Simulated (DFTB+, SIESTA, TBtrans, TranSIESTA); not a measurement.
# Green-function transport: biphenyldithiolate between two C chains (relaxed at zero bias, lead layers held), part 2 of 6

Aim: how much does the transmission of biphenyldithiolate between two C chains (relaxed at zero bias, lead layers held) hang on the level of theory, and what does each level cost? The current runs along the third cell vector; the first and last atoms are layers of the leads.

SIESTA 5.4.2, TranSIESTA 5.4.2, TBtrans 5.4.2, DFTB+ 25.1 with libNEGF and DFTB+ 25.1; PBE, numerical atomic orbitals (DZP), PseudoDojo norm-conserving files converted to PSML; other levels are named step by step (the session's first sound run).

So far. Step 2 (Relaxation with the leads held): The path lists 27 of the run's 28 geometries; the energy of the last one is missing from the table. From the first geometry to the last the energy changes by -1.38 eV. Step 3 (One principal layer of the lead): SIESTA lists orbital radii in bohr. The longest on the lead's atoms, 5.44 bohr, is 2.88 Å, so two such orbitals overlap up to 5.75 Å; the nearest atoms of layers two apart are 8.96 Å apart.

## Step 4: Self-consistent junction, 0 V

This step: PBE, numerical atomic orbitals (DZP), PseudoDojo norm-conserving files converted to PSML; open system by non-equilibrium Green functions (TranSIESTA 5.4.2).

System of this step: biphenyldithiolate between two C chains as built, then relaxed. The cell holds 38 atoms: 28 C, 2 S and 8 H. Cell: a = 11.839 Å, b = 9.793 Å, c = 32.298 Å, α = 90.0°, β = 90.0°, γ = 90.0°. Regions: left electrode layer, 6 atoms (6 C); scattering region, 26 atoms (16 C, 2 S and 8 H); right electrode layer, 6 atoms (6 C). Vacuum lies along a and b. The structure's axis is c.

Now the junction itself. A periodic cycle gives a start, then the density is found from Green functions with open boundaries, summed on a complex contour that starts below the deepest valence shell.

The input, DEV.fdf:

```
SystemLabel DEV
NumberOfAtoms 38
NumberOfSpecies 3
%block ChemicalSpeciesLabel
  1 6 C
  2 16 S
  3 1 H
%endblock ChemicalSpeciesLabel
LatticeConstant 1.0 Ang
%block LatticeVectors
  11.838999 0.000000 0.000000
  0.000000 9.792978 0.000000
  0.000000 0.000000 32.298288
%endblock LatticeVectors
AtomicCoordinatesFormat Ang
%block AtomicCoordinatesAndAtomicSpecies
  5.919500 4.896489 0.640000 1
  5.919500 4.896489 1.920000 1
  5.919500 4.896489 3.200000 1
  5.919500 4.896489 4.480000 1
  5.919500 4.896489 5.760000 1
  5.919500 4.896489 7.040000 1
  5.770559 4.901254 8.373270 1
  5.654475 4.895003 9.659468 1
  4.497644 4.737946 10.861957 2
  5.109406 4.679999 12.557949 1
  6.990664 5.819412 12.551912 3
  3.276956 3.538834 12.922313 3
  6.252217 5.262494 13.164188 1
  4.165781 4.012617 13.390047 1
  6.440039 5.145094 14.564832 1
  4.352323 3.924872 14.783678 1
  7.329334 5.621198 15.028686 3
  3.611827 3.364973 15.391321 3
  5.501261 4.482316 15.410048 1
  7.729063 3.509233 16.712891 3
  5.716903 4.358710 16.896118 1
  6.939576 3.849989 17.414386 1
  3.749389 5.128858 17.474360 3
  4.717137 4.729896 17.843963 1
  7.155816 3.731885 18.803581 1
  8.115123 3.316339 19.177040 3
  4.923192 4.620623 19.241159 1
  6.155886 4.122434 19.737662 1
  4.120497 4.919318 19.946087 3
  6.568041 3.612337 21.420631 2
  6.003125 4.613548 22.641853 1
  5.962890 4.736635 23.926209 1
  5.919500 4.896489 25.258288 1
  5.919500 4.896489 26.538288 1
  5.919500 4.896489 27.818288 1
  5.919500 4.896489 29.098288 1
  5.919500 4.896489 30.378288 1
  5.919500 4.896489 31.658288 1
%endblock AtomicCoordinatesAndAtomicSpecies
XC.Functional GGA
XC.Authors PBE
PAO.BasisSize DZP
PAO.EnergyShift 0.01 Ry
PAO.SplitNorm 0.15
Mesh.Cutoff 250 Ry
ElectronicTemperature 300 K
Spin non-polarized
MaxSCFIterations 200
SCF.MustConverge true
SCF.DM.Tolerance 0.002
SCF.H.Tolerance 0.03 eV
TS.SCF.DM.Tolerance 0.0001
TS.SCF.H.Tolerance 2.205e-04 Ry
SCF.Mixer.Method Pulay
SCF.Mixer.Weight 0.1
SCF.Mixer.History 10
WriteMullikenPop 1
%block kgrid.MonkhorstPack
  1 0 0 0.0
  0 1 0 0.0
  0 0 5 0.0
%endblock kgrid.MonkhorstPack
%block TS.Elecs
  Left
  Right
%endblock TS.Elecs
%block TS.Elec.Left
  HS ELEC.TSHS
  DM-init bulk
  chemical-potential Left
  semi-inf-direction -A3
  electrode-position 1
  bulk true
  Eta 0.0001 eV
  Out-of-core true
  tbt.Out-of-core false
%endblock TS.Elec.Left
%block TS.Elec.Right
  HS ELEC.TSHS
  DM-init bulk
  chemical-potential Right
  semi-inf-direction +A3
  electrode-position end -1
  bulk true
  Eta 0.0001 eV
  Out-of-core true
  tbt.Out-of-core false
%endblock TS.Elec.Right
%block TS.ChemPots
  Left
  Right
%endblock TS.ChemPots
%block TS.ChemPot.Left
  mu V/2
  contour.eq
    begin
      C-Left
      T-Left
    end
%endblock TS.ChemPot.Left
%block TS.Contour.C-Left
  part circle
  from -40.0 eV + V/2 to -10 kT + V/2
  points 25
  method g-legendre
%endblock TS.Contour.C-Left
%block TS.Contour.T-Left
  part tail
  from prev to inf
  points 10
  method g-fermi
%endblock TS.Contour.T-Left
%block TS.ChemPot.Right
  mu -V/2
  contour.eq
    begin
      C-Right
      T-Right
    end
%endblock TS.ChemPot.Right
%block TS.Contour.C-Right
  part circle
  from -40.0 eV - V/2 to -10 kT - V/2
  points 25
  method g-legendre
%endblock TS.Contour.C-Right
%block TS.Contour.T-Right
  part tail
  from prev to inf
  points 10
  method g-fermi
%endblock TS.Contour.T-Right
TS.Elecs.Neglect.Principal true
TS.Contours.Eq.Pole 2.5 eV
%block TS.Contours.nEq
  neq
%endblock TS.Contours.nEq
%block TS.Contour.nEq.neq
  part line
  from -|V|/2 - 5 kT to |V|/2 + 5 kT
  delta 0.02 eV
  method mid-rule
%endblock TS.Contour.nEq.neq
SaveElectrostaticPotential true
DM.UseSaveDM true
SolutionMethod transiesta
TS.Voltage 0 eV
TS.SCF.dQ.Converge false
TS.Contours.nEq.Eta 0.005 eV
```

The run is started by

```bash
$ OMP_NUM_THREADS=1 mpirun -n 2 siesta DEV.fdf > dzp.scf0.out
```

The program printed:

```text
[set-up: chosen lines alone; mixer, timer, moment and ruler lines and repeats of a warning are left out throughout]
                           *  WELCOME TO SIESTA  *
reinit: Reading from file DEV.fdf
reinit: System Label: DEV
# WARNING: This information might be incomplete!
siesta: System type = chain
initatomlists: Number of atoms, orbitals, and projectors:     38   430   300
redata: Spin configuration                          = none
redata: Mesh Cutoff                                 =   250.0000 Ry
redata: Max. number of SCF Iter                     =      200
Total number of electrons:   132.000000
siesta: k-grid: Number of k-points = 3
ts: Voltage                                         =    0.0000 Volts
ts: Electronic temperature                          =  300.000000 K
ts: Solution method                                 =    BTD
ts:           >> Electrodes <<
ts: >> Left
ts:   Semi-infinite direction for electrode         = negative wrt. E3
ts:   Chemical shift                                =    0.000000 eV
ts:   Electronic temperature                        =  300.000000 K
ts:   Bulk H, S in electrode region                 =    T
ts: >> Right
ts:   Semi-infinite direction for electrode         = positive wrt. E3
ts:   Chemical shift                                =    0.000000 eV
ts:   Electronic temperature                        =  300.000000 K
ts:   Bulk H, S in electrode region                 =    T
ts:            >> Residual contour <<
ts:    Number of poles                              =   16
ts:          >> Equilibrium contour <<
 Left principal cell is perfect!
 Right principal cell is perfect!
Attempting to read DM, EDM from TSDE file... Failed...
Attempting to read DM from file... Failed...
transiesta: Initialization run using siesta
InitMesh: MESH = 120 x 96 x 320 = 3686400
InitMesh: Mesh cutoff (required, used) =   250.000   265.592 Ry
[...]
iscf     Eharris(eV)        E_KS(eV)     FreeEng(eV)     dDmax    Ef(eV) dHmax(eV)
   scf:    1    -5272.091784    -5267.984047    -5267.984055  1.942107 -5.701223 14.779748
   scf:    2    -5285.918256    -5280.685718    -5280.685718  0.294424 -5.845650  4.731947
   scf:    3    -5283.123917    -5281.961059    -5281.961059  0.029473 -5.699501  3.812647
   scf:    4    -5285.321442    -5284.177088    -5284.177089  0.072870 -5.092550  1.499168
   scf:    5    -5284.537163    -5284.403493    -5284.403493  0.028331 -4.813864  1.034714
   scf:    6    -5284.532610    -5284.491951    -5284.491951  0.019375 -4.668703  0.367314
   scf:    7    -5284.508360    -5284.501570    -5284.501570  0.002898 -4.651960  0.189645
   scf:    8    -5284.505441    -5284.504316    -5284.504316  0.002339 -4.654938  0.107188
   scf:    9    -5284.506611    -5284.505621    -5284.505621  0.001062 -4.652157  0.046431
   scf:   10    -5284.505953    -5284.505904    -5284.505904  0.001230 -4.660154  0.065216
   scf:   11    -5284.506465    -5284.506232    -5284.506232  0.000891 -4.661800  0.019419
SCF Convergence by DM+H criterion
max |DM_out - DM_in|         :     0.0008907632
max |H_out - H_in|      (eV) :     0.0194187471
SCF cycle converged after 11 iterations
[...]
*  WELCOME TO TRANSIESTA  *
[...]
transiesta: Initializing bulk DM in electrodes.
[...]
transiesta: Charge distribution, target =    132.00000
Total charge                  [Q]  :    131.74417
Device                        [D]  :     82.29055
Left                          [E1] :    22.36469
Left                 / device [C1] :     1.54551
Right                         [E2] :    22.36469
Right                / device [C2] :     1.54342
Other                         [O]  :      1.63531
Excess charge                [dQ]  : -2.55830E-01
ts-q:         D        E1        C1        E2        C2         dQ
ts-q:    89.782    22.365    -5.335    22.365   -10.469 -0.117E+02
[...]
iscf     Eharris(eV)        E_KS(eV)     FreeEng(eV)     dDmax    Ef(eV) dHmax(eV)
ts-scf:    1    -5077.327021    -6000.372607    -6000.372607 26.063549 -4.661800 79.716085
ts-q:    89.274    22.365     1.530    22.365     1.547  0.672E+01
ts-scf:    2    -6060.515731    -6461.191030    -6461.191030 25.032636 -4.661800 57.759982
ts-q:    86.668    22.365     1.518    22.365     1.558  0.411E+01
ts-scf:    3    -6548.927159    -6511.224541    -6511.224541  2.876902 -4.661800 34.802746
ts-q:    85.468    22.365     1.540    22.365     1.530  0.290E+01
ts-scf:    4    -6532.677628    -6523.246249    -6523.246249  1.611850 -4.661800 25.535371
ts-q:    83.980    22.365     1.621    22.365     1.546  0.151E+01
ts-scf:    5    -6521.393261    -6524.713265    -6524.713265  2.186036 -4.661800 14.116909
ts-q:    83.899    22.365     1.623    22.365     1.550  0.144E+01
ts-scf:    6    -6524.547339    -6524.628474    -6524.628474  0.118009 -4.661800 13.335457
[... further lines left out ...]
ts-q:    82.454    22.365     1.549    22.365     1.552 -0.791E-01
ts-scf:   24    -6513.054882    -6511.788060    -6511.788060  0.054311 -4.661800  0.683261
ts-q:    82.492    22.365     1.551    22.365     1.564 -0.287E-01
ts-scf:   25    -6513.380496    -6512.583414    -6512.583414  0.062362 -4.661800  1.334813
ts-q:    82.481    22.365     1.550    22.365     1.558 -0.469E-01
ts-scf:   26    -6512.061844    -6512.326043    -6512.326043  0.009868 -4.661800  1.121647
ts-q:    82.428    22.365     1.548    22.365     1.527 -0.133E+00
ts-scf:   27    -6509.659558    -6511.026335    -6511.026335  0.054370 -4.661800  0.020157
ts-q:    82.422    22.365     1.547    22.365     1.526 -0.140E+00
ts-scf:   28    -6510.825707    -6510.927258    -6510.927258  0.006268 -4.661800  0.079658
ts-q:    82.426    22.365     1.547    22.365     1.528 -0.134E+00
ts-scf:   29    -6511.113308    -6511.019443    -6511.019443  0.003698 -4.661800  0.006695
ts-q:    82.426    22.365     1.547    22.365     1.528 -0.134E+00
ts-scf:   30    -6511.032288    -6511.025849    -6511.025849  0.001779 -4.661800  0.004389
ts-q:    82.426    22.365     1.547    22.365     1.529 -0.134E+00
ts-scf:   31    -6511.034702    -6511.030220    -6511.030220  0.000418 -4.661800  0.008121
ts-q:    82.425    22.365     1.547    22.365     1.529 -0.134E+00
ts-scf:   32    -6511.012578    -6511.021495    -6511.021495  0.000582 -4.661800  0.001473
ts-q:    82.425    22.365     1.547    22.365     1.529 -0.134E+00
ts-scf:   33    -6511.028173    -6511.024803    -6511.024803  0.000302 -4.661800  0.001340
ts-q:    82.425    22.365     1.547    22.365     1.529 -0.134E+00
ts-scf:   34    -6511.021592    -6511.023211    -6511.023211  0.000167 -4.661800  0.000252
ts-q:    82.425    22.365     1.547    22.365     1.529 -0.134E+00
ts-scf:   35    -6511.023025    -6511.023117    -6511.023117  0.000100 -4.661800  0.000127
SCF Convergence by DM+H criterion
max |DM_out - DM_in|         :     0.0000998189
max |H_out - H_in|      (eV) :     0.0001270466
     Q(TS) - Q(dev)          :    -0.1341436687
SCF cycle converged after 35 iterations
[...]
siesta: E_KS(eV) =            -5283.2368
[...]
Max    2.093071    constrained
[...]
Max    2.093071    constrained
[...]
transiesta: Charge distribution, target =    132.00000
Total charge                  [Q]  :    131.86586
Device                        [D]  :     82.42512
Left                          [E1] :    22.36469
Left                 / device [C1] :     1.54746
Right                         [E2] :    22.36469
Right                / device [C2] :     1.52858
Other                         [O]  :      1.63531
Excess charge                [dQ]  : -1.34144E-01
[...]
siesta: Final energy (eV):
siesta:  Band Struct. =   -1709.708556
siesta:       Kinetic =    3390.006485
siesta:       Hartree =    9514.185712
siesta:         Edftu =       0.000000
siesta:       Eso     =       0.000000
siesta:    Ext. field =       0.000000
siesta:         Exch. =   -1695.502449
siesta:         Corr. =    -156.104260
siesta:     Bulk bias =       0.000000
siesta:   Exch.-corr. =   -1851.606709
siesta:  Ion-electron =  -22119.624659
siesta:       Ion-ion =    5783.802360
siesta:       Ekinion =       0.000000
siesta: D3 dispersion =       0.000000
siesta:         Total =   -5283.236811
ts:         E-dN  =       0.000000
ts:     Band Stru =   -1114.180503
ts:       Kinetic =    2099.663810
ts:      Ion-elec =  -22057.068290
ts:         Total =   -6511.023117
siesta:         Fermi =      -4.661800
[...]
WARNING: BASIS_ENTHALPY and BASIS_HARRIS_ENTHALPY files are deprecated. They will be removed in future releases.
[...]
dhscf: Vacuum level (max, mean) =   -0.069934   -0.364059 eV
[...]
Job completed
Job completed
```

Wall time 78 s (2 MPI ranks of AMD EPYC 9R14 (Zen 4), shared host); peak memory 0.91 GiB.

Numbers from this step:

```
orbitals                         : 430
excess charge of the open region : -0.134 e
```

The open region is not held to a fixed charge; it ends 0.13 electron under neutrality, which is much: levels can be shifted.

## Step 5: Transmission at zero bias, case PBE, DZP

This step: PBE, numerical atomic orbitals (DZP), PseudoDojo norm-conserving files converted to PSML; open system by non-equilibrium Green functions (TBtrans 5.4.2).

T(E) comes from the Green function of the saved Hamiltonian with both leads attached, energy by energy.

The input, TBT.fdf:

```
TS.Voltage 0 eV
%block TBT.k
  1 0 0 0.0
  0 1 0 0.0
  0 0 1 0.0
%endblock TBT.k
%block TBT.Contour.line
  from -2.0125 eV to 2.0125 eV
  delta 0.025 eV
  method mid-rule
%endblock TBT.Contour.line
TBT.T.Bulk true
TBT.DOS.Gf true
TBT.T.Eig 3
TBT.Elecs.Eta 0.0001 eV
TBT.DOS.A true
TBT.Current.Orb true
%include DEV.fdf
```

The run is started by

```bash
$ OMP_NUM_THREADS=1 mpirun -n 2 tbtrans TBT.fdf > dzp.tbt0.out
```

The program printed:

```text
[set-up: chosen lines alone; mixer, timer, moment and ruler lines and repeats of a warning are left out throughout]
                           *  WELCOME TO TBtrans  *
reinit: Reading from file TBT.fdf
reinit: System Label: DEV
tbt: Number of transport k-points = 1
tbt: Electronic temperature (reference)             =  300.0000 K
tbt: No applied bias
tbt:           >> Electrodes <<
tbt: >> Left
tbt:   Chemical shift                               =    0.000000 eV
tbt:   Electronic temperature                       =  300.000000 K
tbt:   Electrode self-energy imaginary Eta          =  0.1000E-03 eV
tbt: >> Right
tbt:   Chemical shift                               =    0.000000 eV
tbt:   Electronic temperature                       =  300.000000 K
tbt:   Electrode self-energy imaginary Eta          =  0.1000E-03 eV
ts:              >> TBtrans contour <<
 Left principal cell is perfect!
 Right principal cell is perfect!
Region (26): [A]-device
  [ 7 -- 32 ]
  [ 1 -- 6 ]
  [ 33 -- 38 ]
  [ 27 -- 32 ]
Region (4): [TRI] device region
tbt: [memory] sum of electrode and sparse: 3.213 MB
tbt: Estimated file size of DEV.TBT.nc: 28.898 MB
[...]
Currents (ensure entire Fermi function window):
Left -> Right, V [V] / I [A]:  0.00000     V /  0.00000     A
Left -> Right, V [V] / P [W]:  0.00000     V /  0.00000     W
```

The job ended after 4 s (2 MPI ranks; peak memory 0.2 GiB).

This step gave:

```yaml
transmission_at_the_fermi_level: 0.007929
open_channels_of_the_lead: 2.000
conductance: 0.007957 G₀
thermopower: 7.451 μV/K
```

One spin. Table of transmission by energy, zero at the Fermi level:

energy (eV), transmission and a bar:
```
   -2.000      0.814 #########################
   -1.900      0.723 #######################
   -1.800      0.616 ###################
   -1.700      0.501 ################
   -1.600      0.391 ############
   -1.500      0.294 #########
   -1.400      0.215 #######
   -1.300      0.156 #####
   -1.200      0.113 ###
   -1.100      0.082 ##
   -1.000      0.060 ##
   -0.900      0.045 #
   -0.800      0.034 #
   -0.700      0.027 #
   -0.600      0.021 
   -0.500      0.017 
   -0.400      0.014 
   -0.300      0.012 
   -0.200      0.010 
   -0.100      0.009 
    0.000      0.008 
    0.100      0.007 
    0.200      0.007 
    0.300      0.006 
    0.400      0.006 
    0.500      0.006 
    0.600      0.006 
    0.700      0.007 
    0.800      0.007 
    0.900      0.008 
    1.000      0.009 
    1.100      0.010 
    1.200      0.012 
    1.300      0.016 
    1.400      0.021 
    1.500      0.030 #
    1.600      0.047 #
    1.700      0.083 ##
    1.800      0.171 #####
    1.900      0.432 #############
    2.000      0.960 ##############################
```

Mulliken DOS an atom, one spin over height of the atomic layer and energy from the Fermi level.

Values in states/eV, 22 rows by 14 columns, each cell a mean:
```
0.104 0.123 0.114 0.083 0.070 0.110 0.074 0.129 0.082 0.061 0.143 0.132 0.127 0.105
0.080 0.134 0.066 0.024 0.025 0.030 0.021 0.035 0.022 0.020 0.040 0.072 0.136 0.081
0.066 0.139 0.060 0.011 0.013 0.012 0.009 0.014 0.008 0.010 0.017 0.062 0.140 0.066
0.057 0.142 0.059 0.007 0.009 0.007 0.006 0.008 0.004 0.007 0.011 0.061 0.143 0.057
0.050 0.145 0.060 0.006 0.008 0.004 0.004 0.006 0.003 0.005 0.008 0.062 0.145 0.050
0.044 0.148 0.062 0.005 0.007 0.003 0.003 0.005 0.002 0.005 0.007 0.063 0.148 0.044
0.039 0.150 0.064 0.005 0.006 0.003 0.003 0.004 0.002 0.004 0.006 0.065 0.150 0.040
0.036 0.152 0.068 0.004 0.006 0.002 0.003 0.004 0.002 0.004 0.006 0.068 0.152 0.037
0.035 0.154 0.072 0.004 0.006 0.002 0.003 0.003 0.001 0.004 0.006 0.072 0.153 0.036
0.036 0.156 0.077 0.004 0.007 0.002 0.003 0.003 0.001 0.004 0.006 0.077 0.155 0.036
0.038 0.157 0.084 0.004 0.007 0.002 0.003 0.004 0.001 0.005 0.006 0.083 0.156 0.039
0.043 0.157 0.092 0.005 0.008 0.002 0.003 0.004 0.002 0.005 0.006 0.091 0.156 0.043
0.051 0.157 0.103 0.005 0.009 0.003 0.004 0.004 0.002 0.005 0.007 0.101 0.156 0.050
0.060 0.155 0.116 0.006 0.011 0.003 0.005 0.005 0.002 0.006 0.007 0.113 0.155 0.060
0.073 0.153 0.132 0.007 0.013 0.004 0.006 0.007 0.003 0.007 0.009 0.128 0.153 0.071
0.087 0.148 0.153 0.008 0.016 0.006 0.007 0.009 0.004 0.009 0.011 0.147 0.148 0.085
0.102 0.141 0.176 0.011 0.020 0.008 0.010 0.012 0.005 0.011 0.014 0.169 0.143 0.100
0.113 0.134 0.199 0.015 0.025 0.013 0.014 0.017 0.008 0.014 0.019 0.191 0.136 0.112
0.115 0.128 0.217 0.021 0.032 0.020 0.020 0.024 0.013 0.018 0.027 0.211 0.130 0.118
0.106 0.131 0.218 0.029 0.038 0.029 0.027 0.034 0.019 0.022 0.038 0.218 0.130 0.114
0.090 0.146 0.195 0.037 0.041 0.040 0.034 0.045 0.026 0.026 0.051 0.205 0.140 0.102
0.086 0.165 0.163 0.042 0.040 0.048 0.037 0.053 0.033 0.027 0.061 0.180 0.157 0.096
```
Columns: height of the atomic layer (Å) from 8.37 to 23.9 (not evenly spaced); rows upwards: energy from the Fermi level (eV) from -2 to 2.

One spin. The open channels of the lead stays at 2.00 for energy from -2 to 2 eV.

One spin; device region. Table of density of states, device by energy, zero at the Fermi level; read off at these points:

| energy (eV) | density of states, device (states/eV) |
| --- | --- |
| -2.0 | 1.69 |
| -1.9 | 1.66 |
| -1.8 | 1.63 |
| -1.7 | 1.58 |
| -1.6 | 1.52 |
| -1.5 | 1.44 |
| -1.4 | 1.36 |
| -1.3 | 1.27 |
| -1.2 | 1.19 |
| -1.1 | 1.11 |
| -1.0 | 1.04 |
| -0.9 | 0.976 |
| -0.8 | 0.918 |
| -0.7 | 0.867 |
| -0.6 | 0.822 |
| -0.5 | 0.782 |
| -0.4 | 0.747 |
| -0.3 | 0.717 |
| -0.2 | 0.691 |
| -0.1 | 0.668 |
| 0.0 | 0.649 |
| 0.1 | 0.632 |
| 0.2 | 0.619 |
| 0.3 | 0.608 |
| 0.4 | 0.599 |
| 0.5 | 0.593 |
| 0.6 | 0.589 |
| 0.7 | 0.587 |
| 0.8 | 0.587 |
| 0.9 | 0.590 |
| 1.0 | 0.596 |
| 1.1 | 0.605 |
| 1.2 | 0.619 |
| 1.3 | 0.639 |
| 1.4 | 0.668 |
| 1.5 | 0.714 |
| 1.6 | 0.790 |
| 1.7 | 0.932 |
| 1.8 | 1.25 |
| 1.9 | 2.08 |
| 2.0 | 3.48 |

The eigenchannel transmission, channel 1 by energy, zero at the Fermi level:

energy (eV), eigenchannel transmission, channel 1 and a bar:
```
   -2.000      0.814 #########################
   -1.900      0.723 #######################
   -1.800      0.616 ###################
   -1.700      0.501 ################
   -1.600      0.391 ############
   -1.500      0.294 #########
   -1.400      0.215 #######
   -1.300      0.156 #####
   -1.200      0.113 ###
   -1.100      0.082 ##
   -1.000      0.060 ##
   -0.900      0.045 #
   -0.800      0.034 #
   -0.700      0.027 #
   -0.600      0.021 
   -0.500      0.017 
   -0.400      0.014 
   -0.300      0.012 
   -0.200      0.010 
   -0.100      0.009 
    0.000      0.008 
    0.100      0.007 
    0.200      0.007 
    0.300      0.006 
    0.400      0.006 
    0.500      0.006 
    0.600      0.006 
    0.700      0.007 
    0.800      0.007 
    0.900      0.008 
    1.000      0.009 
    1.100      0.010 
    1.200      0.012 
    1.300      0.016 
    1.400      0.021 
    1.500      0.030 #
    1.600      0.047 #
    1.700      0.083 ##
    1.800      0.171 #####
    1.900      0.432 #############
    2.000      0.960 ##############################
```

The conductance is 0.00796 G0. At the Fermi level one eigenchannel carries it, with T = 0.0079. The thermopower is positive, since T(E) falls through the Fermi level. By hand: With G0 = 2e²/h = 77.48 µS, G = 0.00796 × 77.48 µS = 0.616 µS, a resistance of 1.62 MΩ. Mott's formula S = −(π²k²T/3e) d ln T/dE has the factor 7.33 µV/K × eV at 300 K; T(−0.05 eV) = 0.008360 and T(+0.05 eV) = 0.007558 give a slope of -1.01 per eV and S ≈ 7.39 µV/K, against 7.45 from the full integral.

(Continued in part 3 of 6.)

[Logs are printed without paths, hosts, clocks, repeated set-up lines and the standing remarks that a program may print on its own settings, such as how far it seeks lower states.]

[Hosts, paths, dates, database ids (printed as entryN), source tags and the programs' standing remarks are cut or masked in the printed files.]

[The hand estimate by Mott's formula is printed only where it lies within 25 % of the full integral.]
